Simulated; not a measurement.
**Stack of 1T-CaBr2 under antimonene, upper layer turned by 180° in a perpendicular field**

Aim: how the stack of 1T-CaBr2 under antimonene, upper layer turned by 180° screens a field along its normal, and what the field does to its bands. A positive field points along +c.

Main program and level: unnamed code; plane-wave DFT, PBE-D3(BJ), built-in PAW.

## (1) The structure

The cell holds 5 atoms: 2 Br, 1 Ca and 2 Sb. Its edges and angles: a = 4.195 Å, b = 4.195 Å, c = 46.574 Å, α = 90.0°, β = 90.0°, γ = 120.0°. Regions: layer 1: 1T-CaBr2, 3 atoms (2 Br and 1 Ca); layer 2: antimonene, 2 atoms (2 Sb). Vacuum lies along c.

## (2) Relaxation

The starting cell is a guess, so the in-plane lattice and the atoms are relaxed first, with the slab cut off from its images along the normal.

input.yaml

```yaml
crystal:
  lattice:
    - [4.195, 0.0, 0.0]
    - [-2.0975, 3.6329765689, 0.0]
    - [0.0, 0.0, 46.5739250445]
  atoms:
    - { symbol: Br, position: [0.6666666667, 0.3333333333, 0.4165420883] }
    - { symbol: Ca, position: [0.0, 0.0, 0.449005801] }
    - { symbol: Br, position: [0.3333333333, 0.6666666667, 0.4814695137] }
    - { symbol: Sb, position: [0.6666666667, 0.3333333333, 0.5480303629] }
    - { symbol: Sb, position: [0.0, 0.0, 0.5834579117] }
  periodic: [true, true, false]
kpoints:
  mp_grid: { grid: [12, 12, 1] }
hamiltonian:
  xc: pbe
  dispersion: d3bj
scf:
  occupations: { method: fermi_dirac, width: 0.05 }
  convergence: { dr2_threshold: 1.0e-09 }
relax:
  f_tol: 0.004
  max_steps: 90
  cell: {}
output:
  write_potential: true
  write_density: true
  volumetric_format: npy
```

Started as:

```console
> dft run input.yaml --threads 2 --pin off --max-ram 4096MiB --backend cpu --events-out ev --progress --plain --runs-dir out
```

Numbers of over 12 decimals in the logs are rounded to 6 here.

Output:

```text
Warning: relax.cell: scf.convergence.dr2_threshold = 1e-9 eV is looser than the 1.58271717613e-10 eV advised for a relaxation that steers and ends on the stress (1e-10 eV for each atom of the cell: 5, times the square of relax.cell.stress_2d_tol = 0.05 N/m over 17.8 Å (the atoms' height at the walk's start and 5 Å past either face), 2.813e-2 GPa, over a crystal's default 0.05). What an SCF threshold leaves in a stress goes as its square root, and in the free energy as the threshold itself, and one threshold admits the most on a small cell: [figures from the program's tests cut] Set scf.convergence.dr2_threshold to 1.58271717613e-10 eV or tighter. [rest of the remark cut]
Engine: dft, x86_64-unknown-linux-gnu
Pseudopotentials: kind: paw
Pseudopotential: Br, paw, valence charge 7, recommended cutoff 420 eV (normal), Br.paw
Pseudopotential: Ca, paw, valence charge 10, recommended cutoff 420 eV (normal), Ca.paw
Pseudopotential: Sb, paw, valence charge 15, recommended cutoff 420 eV (normal), Sb.paw
Functional definition: PBE
  parameter kappa = 0.804
  parameter beta = 0.066725
  exchange = pbe_x(kappa = kappa, mu = beta*pi^2/3)
  correlation = pbe_c(beta = beta)
Crystal: 5 atoms, lattice volume = 709.802 Å³
Basis set: ecut = 420 eV, 13697 PW (Γ), exchange–correlation on 60×60×640 points (8 copies of the dense FFT grid, shifted against one another)
Bands: 33, of which v1, the nominal top of the filled ones, is band 27 counted from 1 (26 counted from 0)
Symmetry: 6 space group operations
Space group: P3m1 (ITA 156), of the structure as read, at distance tolerance 8.9e-5 Å
k-points: 19 of 144 (time reversal used)
Non-local potential: Br, projectors of the file, l = 0: 2, l = 1: 2, l = 2: 2
Non-local potential: Ca, projectors of the file, l = 0: 3, l = 1: 2, l = 2: 2
Non-local potential: Sb, projectors of the file, l = 0: 2, l = 1: 2, l = 2: 2, l = 3: 2
PAW form: soft (Blöchl's): semilocal exchange-correlation on the pseudo side does not see the compensation charge
PAW one-centre angular grid: Br, 110 points (default); XC on 64 Gauss nodes
PAW one-centre angular grid: Ca, 110 points (default); XC on 64 Gauss nodes
PAW one-centre angular grid: Sb, 590 points (default); XC on 64 Gauss nodes
Initial density: superposition of atomic densities (neutral atoms: chi_scale 0, normalization atom), corrected by the library's trained network
Initial wavefunctions: pseudopotential atomic-orbital guess
Functional: x = pbe(κ = 0.804, μ = 0.219515), c = pbe(β = 0.066725)
SCF iter   1: F=—  HF=-20359.377720 eV  |F-HF|=—  |Δ(HF+E_count)|=         —  Δρ=5.83e-4  dr2=7.41e-2  ethr=1.77e-3  ⟨swp⟩=23.8  Hψ=5744  notcnv=0  defer=2
preconditioner: auto → Resta (q_TF=auto, 1.776 Å⁻¹)  ε∞=1.9  [insulator: Δε(μ)=1.485 eV  Ē_g=7.026 eV  σ=0.050 eV  W_gap=1.00  n_scr=56 (ndim 8)  ℏωp=6.5 eV  f_vac=0.748  D(μ)=0.00/eV (n_scr^D=0)  ε∞_Penn≈1.9  vacuum switching on, ρ_ref=3.6e-3 e/Å³]
SCF iter   2: F=—  HF=-20359.377199 eV  |F-HF|=—  |Δ(HF+E_count)|=   5.22e-4  Δρ=1.22e-3  dr2=1.06e-1  ethr=1.37e-4  ⟨swp⟩=4.6  Hψ=1467  notcnv=0  defer=22
SCF iter   3: F=—  HF=-20359.367935 eV  |F-HF|=—  |Δ(HF+E_count)|=   9.26e-3  Δρ=4.25e-4  dr2=1.54e-2  ethr=1.37e-4  ⟨swp⟩=3.2  Hψ=804  notcnv=0  defer=22
SCF iter   4: F=—  HF=-20359.366488 eV  |F-HF|=—  |Δ(HF+E_count)|=   1.45e-3  Δρ=1.63e-4  dr2=7.29e-4  ethr=2.86e-5  ⟨swp⟩=2.2  Hψ=928  notcnv=0  defer=21
SCF iter   5: F=—  HF=-20359.366559 eV  |F-HF|=—  |Δ(HF+E_count)|=   7.11e-5  Δρ=6.95e-5  dr2=3.75e-5  ethr=1.35e-6  ⟨swp⟩=3.1  Hψ=959  notcnv=0  defer=21
SCF iter   6: F=—  HF=-20359.366597 eV  |F-HF|=—  |Δ(HF+E_count)|=   3.82e-5  Δρ=2.01e-5  dr2=3.47e-6  ethr=6.95e-8  ⟨swp⟩=2.9  Hψ=1181  notcnv=0  defer=21
SCF iter   7: F=—  HF=-20359.366405 eV  |F-HF|=—  |Δ(HF+E_count)|=   1.92e-4  Δρ=4.66e-6  dr2=3.08e-7  ethr=6.43e-9  ⟨swp⟩=3.7  Hψ=1342  notcnv=0  defer=21
SCF iter   8: F=—  HF=-20359.366405 eV  |F-HF|=—  |Δ(HF+E_count)|=   7.08e-8  Δρ=1.53e-6  dr2=1.66e-8  ethr=5.71e-10  ⟨swp⟩=3.2  Hψ=1270  notcnv=0  defer=21
SCF iter   9: F=—  HF=-20359.366405 eV  |F-HF|=—  |Δ(HF+E_count)|=   4.35e-8  Δρ=5.04e-7  dr2=2.31e-9  ethr=3.07e-11  ⟨swp⟩=2.9  Hψ=1227  notcnv=0  defer=21
SCF iter  10: F=-20359.366405 eV  HF=-20359.366405 eV  |F-HF|=1.53e-10  |Δ(HF+E_count)|=   2.13e-9  Δρ=1.15e-7  dr2=1.70e-10  ethr=1.85e-12  ⟨swp⟩=11.5  Hψ=4633  notcnv=0
SCF 1 converged in 10 iterations: F = -20359.366405 eV  dr2 = 1.70e-10
  greatest PAW one-centre occupation: 0.996 electrons in one spin orbital (limit 2), on the Sb atom at site 3 (counted from 0), in its partial waves of l = 2
relax step   1: F+E_penalty+E_count = -20359.36640495 eV  Δ(F+E_penalty+E_count) = +0.000e0 eV  max|allowed force component| = 4.423e-1 eV/Å  Δτ_max = 0.0000 Å  P = -0.413 N/m  Ω = 709.802 Å³  fix = [c, alpha, beta]  reactions: c -0.000 N/m  (10 SCF iters, accepted)
Crystal: 5 atoms, lattice volume = 700.865 Å³
Basis set: ecut = 420 eV, 13493 PW (Γ), exchange–correlation on 60×60×640 points (8 copies of the dense FFT grid, shifted against one another)
Initial density: handed on by an earlier stage of this run
Initial wavefunctions: those handed on with the density
iter 1 solved again at ethr=1.45e-4 eV; its pass at ethr=3.10e-3 eV (dr2=7.84e-2 eV) is discarded
SCF iter   1: F=—  HF=-20359.378759 eV  |F-HF|=—  |Δ(HF+E_count)|=         —  Δρ=2.37e-3  dr2=7.09e-2  ethr=1.45e-4  ⟨swp⟩=2.7  Hψ=4815  notcnv=0
preconditioner: auto → Resta (q_TF=auto, 1.780 Å⁻¹)  ε∞=1.8  [insulator: Δε(μ)=1.398 eV  Ē_g=7.153 eV  σ=0.050 eV  W_gap=1.00  n_scr=56 (ndim 8)  ℏωp=6.6 eV  f_vac=0.742  D(μ)=0.00/eV (n_scr^D=0)  ε∞_Penn≈1.8  vacuum switching on, ρ_ref=3.7e-3 e/Å³]
SCF iter   2: F=—  HF=-20359.363380 eV  |F-HF|=—  |Δ(HF+E_count)|=   1.54e-2  Δρ=1.14e-3  dr2=8.25e-3  ethr=1.31e-4  ⟨swp⟩=4.2  Hψ=1057  notcnv=0  defer=1
SCF iter   3: F=—  HF=-20359.362897 eV  |F-HF|=—  |Δ(HF+E_count)|=   4.83e-4  Δρ=6.19e-4  dr2=7.47e-3  ethr=1.53e-5  ⟨swp⟩=3.3  Hψ=1216  notcnv=0  defer=3
SCF iter   4: F=—  HF=-20359.362885 eV  |F-HF|=—  |Δ(HF+E_count)|=   1.14e-5  Δρ=2.95e-4  dr2=5.51e-3  ethr=1.38e-5  ⟨swp⟩=3.2  Hψ=949  notcnv=0  defer=3
SCF iter   5: F=—  HF=-20359.362365 eV  |F-HF|=—  |Δ(HF+E_count)|=   5.20e-4  Δρ=1.05e-4  dr2=4.96e-4  ethr=1.02e-5  ⟨swp⟩=1.9  Hψ=829  notcnv=0  defer=5
SCF iter   6: F=—  HF=-20359.362335 eV  |F-HF|=—  |Δ(HF+E_count)|=   3.00e-5  Δρ=2.60e-5  dr2=1.56e-5  ethr=9.19e-7  ⟨swp⟩=3.1  Hψ=979  notcnv=0  defer=5
SCF iter   7: F=—  HF=-20359.362339 eV  |F-HF|=—  |Δ(HF+E_count)|=   3.92e-6  Δρ=8.51e-6  dr2=5.89e-7  ethr=2.90e-8  ⟨swp⟩=3.2  Hψ=1080  notcnv=0  defer=5
[...]
SCF iter   5: F=—  HF=-20359.406332 eV  |F-HF|=—  |Δ(HF+E_count)|=   2.38e-4  Δρ=9.26e-5  dr2=3.65e-4  ethr=4.14e-6  ⟨swp⟩=2.1  Hψ=703  notcnv=0
SCF iter   6: F=—  HF=-20359.406302 eV  |F-HF|=—  |Δ(HF+E_count)|=   3.02e-5  Δρ=2.53e-5  dr2=2.04e-5  ethr=6.75e-7  ⟨swp⟩=2.5  Hψ=884  notcnv=0
SCF iter   7: F=—  HF=-20359.406315 eV  |F-HF|=—  |Δ(HF+E_count)|=   1.27e-5  Δρ=4.78e-6  dr2=7.34e-7  ethr=3.77e-8  ⟨swp⟩=2.5  Hψ=905  notcnv=0  defer=1
SCF iter   8: F=—  HF=-20359.406125 eV  |F-HF|=—  |Δ(HF+E_count)|=   1.90e-4  Δρ=1.38e-6  dr2=1.62e-8  ethr=1.36e-9  ⟨swp⟩=3.3  Hψ=1264  notcnv=0  defer=1
SCF iter   9: F=—  HF=-20359.406125 eV  |F-HF|=—  |Δ(HF+E_count)|=   1.99e-8  Δρ=3.28e-7  dr2=1.23e-9  ethr=3.01e-11  ⟨swp⟩=3.1  Hψ=1267  notcnv=0  defer=1
SCF iter  10: F=-20359.406125 eV  HF=-20359.406125 eV  |F-HF|=1.13e-10  |Δ(HF+E_count)|=  8.48e-10  Δρ=9.33e-8  dr2=7.96e-11  ethr=1.85e-12  ⟨swp⟩=11.0  Hψ=4393  notcnv=0
SCF 3 converged in 10 iterations: F = -20359.406125 eV  dr2 = 7.96e-11
relax step   3: F+E_penalty+E_count = -20359.40612475 eV  Δ(F+E_penalty+E_count) = -3.972e-2 eV  max|allowed force component| = 1.004e-1 eV/Å  Δτ_max = 0.0956 Å  P = -0.412 N/m  Ω = 700.630 Å³  energy of the carried Pulay correction = +2.249e-4 eV  fix = [c, alpha, beta]  reactions: c -0.000 N/m  (10 SCF iters, accepted)
[...]
relax step   4: F+E_penalty+E_count = -20359.41107485 eV  Δ(F+E_penalty+E_count) = -4.950e-3 eV  max|allowed force component| = 3.877e-2 eV/Å  Δτ_max = 0.0955 Å  P = -0.310 N/m  Ω = 696.538 Å³  energy of the carried Pulay correction = +3.262e-4 eV  fix = [c, alpha, beta]  reactions: c -0.000 N/m  (9 SCF iters, accepted)
[...]
relax step   5: F+E_penalty+E_count = -20359.41251838 eV  Δ(F+E_penalty+E_count) = -1.444e-3 eV  max|allowed force component| = 3.306e-2 eV/Å  Δτ_max = 0.0204 Å  P = -0.105 N/m  Ω = 690.533 Å³  energy of the carried Pulay correction = +4.759e-4 eV  fix = [c, alpha, beta]  reactions: c -0.000 N/m  (8 SCF iters, accepted)
[...]
relax step   6: F+E_penalty+E_count = -20359.41276249 eV  Δ(F+E_penalty+E_count) = -2.441e-4 eV  max|allowed force component| = 1.180e-3 eV/Å  Δτ_max = 0.0077 Å  P = +0.000 N/m  Ω = 689.860 Å³  energy of the carried Pulay correction = +4.927e-4 eV  fix = [c, alpha, beta]  reactions: c +0.000 N/m  (8 SCF iters, accepted)
Initial wavefunctions: pseudopotential atomic-orbital guess (no wavefunctions were taken with the density)
iter 1 solved again at ethr=5.59e-7 eV; its pass at ethr=3.10e-3 eV (dr2=3.02e-4 eV) is discarded
SCF iter   1: F=—  HF=-20359.412159 eV  |F-HF|=—  |Δ(HF+E_count)|=         —  Δρ=1.15e-5  dr2=1.17e-7  ethr=5.59e-7  ⟨swp⟩=5.6  Hψ=8067  notcnv=0
eigensolver tolerance schedule: the retry pair's looser diagonalisation over-reported the residual by 2572.70 of it (diagonalisation noise at 0.86 of the residual, at the tolerance the schedule requests for it); recorded, not acted on — ethr = c·dr2/N_el stays at c = 1.0e-1
preconditioner: auto → Resta (q_TF=auto, 1.784 Å⁻¹)  ε∞=1.9  [insulator: Δε(μ)=1.417 eV  Ē_g=7.074 eV  σ=0.050 eV  W_gap=1.00  n_scr=56 (ndim 8)  ℏωp=6.6 eV  f_vac=0.741  D(μ)=0.00/eV (n_scr^D=0)  ε∞_Penn≈1.9  vacuum switching on, ρ_ref=3.6e-3 e/Å³]
SCF iter   2: F=—  HF=-20359.412233 eV  |F-HF|=—  |Δ(HF+E_count)|=   7.46e-5  Δρ=5.64e-6  dr2=2.75e-8  ethr=2.17e-10  ⟨swp⟩=4.5  Hψ=1958  notcnv=0
SCF iter   3: F=—  HF=-20359.412234 eV  |F-HF|=—  |Δ(HF+E_count)|=   9.72e-8  Δρ=7.86e-7  dr2=4.15e-9  ethr=5.10e-11  ⟨swp⟩=2.7  Hψ=1194  notcnv=0
SCF iter   4: F=-20359.412234 eV  HF=-20359.412234 eV  |F-HF|=5.38e-10  |Δ(HF+E_count)|=  6.00e-10  Δρ=2.60e-7  dr2=9.24e-10  ethr=1.85e-12  ⟨swp⟩=18.3  Hψ=5517  notcnv=0
SCF 7 converged in 4 iterations: F = -20359.412234 eV  dr2 = 9.24e-10
relax step   7: F+E_penalty+E_count = -20359.41223350 eV  Δ(F+E_penalty+E_count) = +5.290e-4 eV  max|allowed force component| = 1.189e-3 eV/Å  Δτ_max = 0.0000 Å  P = +0.002 N/m  Ω = 689.860 Å³  fix = [c, alpha, beta]  reactions: c +0.000 N/m  stress off target by 2.12e-3 N/m on what of the cell is left free  SCF on the basis re-selected at this cell (its energy is not comparable with the rows above)  (4 SCF iters)
basis re-selected at this cell: Δ(F+E_penalty+E_count) = +5.290e-4 eV, ΔP = +0.002 N/m vs the last step (what re-selecting the basis moved, of the pressure what is left beyond the Pulay correction that the steps carried, after the strain that the cell walked since its last selection, with what the two solves' SCF thresholds leave and, on support functions, any second-order correction that the steps lacked; it is no m [...]
WARN: The output density's exchange-correlation potential varies sharply where the density is thin. Do not read a vacuum level from v_tot or v_xc, or from such a field of the output density. On a cell that repeats whose density bears no net charge and no dipole along the vacuum's axis use v_es (v_loc + v_h of the components); under efield.dipole_correction with no amplitude use v_es + v_field, which holds any externa [...]
SCF converged after 4 iterations
Free energy (F): -20359.412234 eV
Harris-Foulkes:  -20359.412234 eV  (|F-HF|=5.38e-10)
Internal energy: -20359.412233 eV  (E = F + TS)
E sigma→0 (E₀):  -20359.412233 eV
Entropy (-TS):   -0.000000 eV (-0.000 meV/atom)
Fermi energy:    -4.141808 eV
--- Per-component energies (eV) ---
  E_band       = -1196.882916
  E_kinetic    = 959.001698
  E_local      = -150884.725043  (includes V_loc(G=0)·N_el)
  E_nonlocal   = 928.534942
  E_hartree    = 74723.834778
  E_xc         = -943.534099
  E_vxc        = -571.111776  (∫ρ·V_xc dr)
  E_paw        = -14502.101046  (= ΣΔE_a)
  E_vpaw       = -1076.250530  (= ΣTr[D̂ρ^β])
  E_aug_tail   = -0.000009  (compensation charges beyond the density's cutoff)
  E_ewald      = 69360.817999
  E_disp       = -1.241452  (pairwise vdW)
  E_smearing   = -0.000000  (= −TS)
  E_closure    = 0.000000  (closes the sum)
  Σ components = -20359.412234   (vs F -20359.412234, Δ=0.00e0)
--- Forces (eV/Å), atoms counted from 1 ---
  atom   1  Br     0.00000000    -0.00000000    -0.00118910
  atom   2  Ca     0.00000000    -0.00000000     0.00043042
  atom   3  Br     0.00000000     0.00000000     0.00113282
  atom   4  Sb     0.00000000     0.00000000     0.00012271
  atom   5  Sb     0.00000000    -0.00000000    -0.00049857
  max |Σ_I F_I| component: 1.72e-6 eV/Å
--- 2D stress c σ (N/m, compression-positive) ---
        0.002118       0.000000       0.000000
        0.000000       0.002118       0.000000
        0.000000       0.000000       0.000000
  P = ½ c Tr σ = 0.0021 N/m
--- Band table (eV; the first three rows and the last of 19) ---
  k-point 0: bands = [... 23 lower, -7.6725, -5.1545, -4.8187, -4.8187, -3.2235, -2.0637, -2.0186, -2.0186, ... 2 higher]
  k-point 1: bands = [... 23 lower, -7.7138, -5.5134, -5.1242, -4.9838, -2.7400, -2.1290, -2.0283, -1.8592, ... 2 higher]
  k-point 2: bands = [... 23 lower, -7.8222, -6.5178, -5.3518, -5.1071, -2.9801, -2.2280, -1.6308, -1.5950, ... 2 higher]
  k-point 18: bands = [... 23 lower, -8.3304, -8.0854, -6.5264, -6.5198, -3.1578, -1.6380, -1.5136, -1.4703, ... 2 higher]
  the weakly bound empty levels are not read free of the cell's end (no_gap_told)
--- Relaxed structure (6 steps of the walk, 5 accepted, 1 SCFs on fresh bases) ---
  F+E_penalty+E_count = -20359.41223350 eV   max|allowed force component| = 1.189e-3 eV/Å   (the final SCF, on the basis selected at the relaxed cell)
  cell:  # Å, volume = 689.8596 Å³
    - [4.135648, -2.1964485023993042e-18, 0]
    - [-2.067824, 3.581577, 0]
    - [0, 0, 46.5739250445]
  atoms:
    - { symbol: Br, position: [0.666667, 0.333333, 0.412610] }
    - { symbol: Ca, position: [-2.5783232683348993e-17, -1.480297366145334e-17, 0.447303] }
    - { symbol: Br, position: [0.333333, 0.666667, 0.481878] }
    - { symbol: Sb, position: [0.666667, 0.333333, 0.550949] }
    - { symbol: Sb, position: [-2.084117348483419e-17, -1.4802973661453342e-17, 0.585765] }
```

The job ended after 4.7 min (2 threads of AMD EPYC (Zen 3), shared host; peak memory 0.99 GiB; 9.1 min of CPU time).

The steps of the relaxation:

```
step  energy less that of the first step (eV)  largest force component (eV/Å)  volume (Å³)
   1                                   0.0000                          0.4423       709.80
   2                                   0.0043                          0.8335       700.87
   3                                  -0.0397                          0.1004       700.63
   4                                  -0.0447                          0.0388       696.54
   5                                  -0.0461                          0.0331       690.53
   6                                  -0.0464                          0.0012       689.86
  7*                                  -0.0458                          0.0012       689.86
```

Relaxation steps marked * repeat the geometry before them on a plane-wave basis chosen anew for their cell, so energy and pressure can jump there. Relaxation step 2 was tried and not accepted.

The run keeps the 6 symmetry operations that it works with, so distortions that break them were not tested.

```
cell as run  before  after  change
      a (Å)   4.195  4.136  -1.4 %
      b (Å)   4.195  4.136  -1.4 %
```

The atoms that moved most (Å, along periodic axes as changes of fractional coordinates times the final cell, across vacuum about the mean position):

```
atom     dx     dy      dz  length
 Br1  0.000  0.000  -0.183   0.183
 Sb4  0.000  0.000   0.136   0.136
 Sb5  0.000  0.000   0.107   0.107
 Ca2  0.000  0.000  -0.079   0.079
 Br3  0.000  0.000   0.019   0.019
```

Final coordinates:

```cif
data_structure
_symmetry_space_group_name_H-M 'P 1'
_symmetry_Int_Tables_number 1
_cell_length_a 4.1356
_cell_length_b 4.1356
_cell_length_c 46.5739
_cell_angle_alpha 90.000
_cell_angle_beta 90.000
_cell_angle_gamma 120.000
_cell_volume 689.86
loop_
_atom_site_label
_atom_site_type_symbol
_atom_site_fract_x
_atom_site_fract_y
_atom_site_fract_z
_atom_site_occupancy
Br1 Br 0.66667 0.33333 0.41261 1
Ca2 Ca 0.00000 0.00000 0.44730 1
Br3 Br 0.33333 0.66667 0.48188 1
Sb4 Sb 0.66667 0.33333 0.55095 1
Sb5 Sb 0.00000 0.00000 0.58576 1
```

The lattice constant a goes from 4.195 to 4.136 Å.

[end of part 1 of 3]

[Logs are printed without paths, hosts, clocks, repeated set-up lines and the standing remarks that a program may print on its own settings, such as how far it seeks lower states.]

[Hosts, paths, dates, database ids (printed as entryN), source tags and the programs' standing remarks are cut or masked in the printed files.]

[Maps of the electrostatic potential energy from the program leave out the sawtooth potential of an applied field or a dipole correction, so their vacuum need not be flat; planar profiles and work functions include it.]
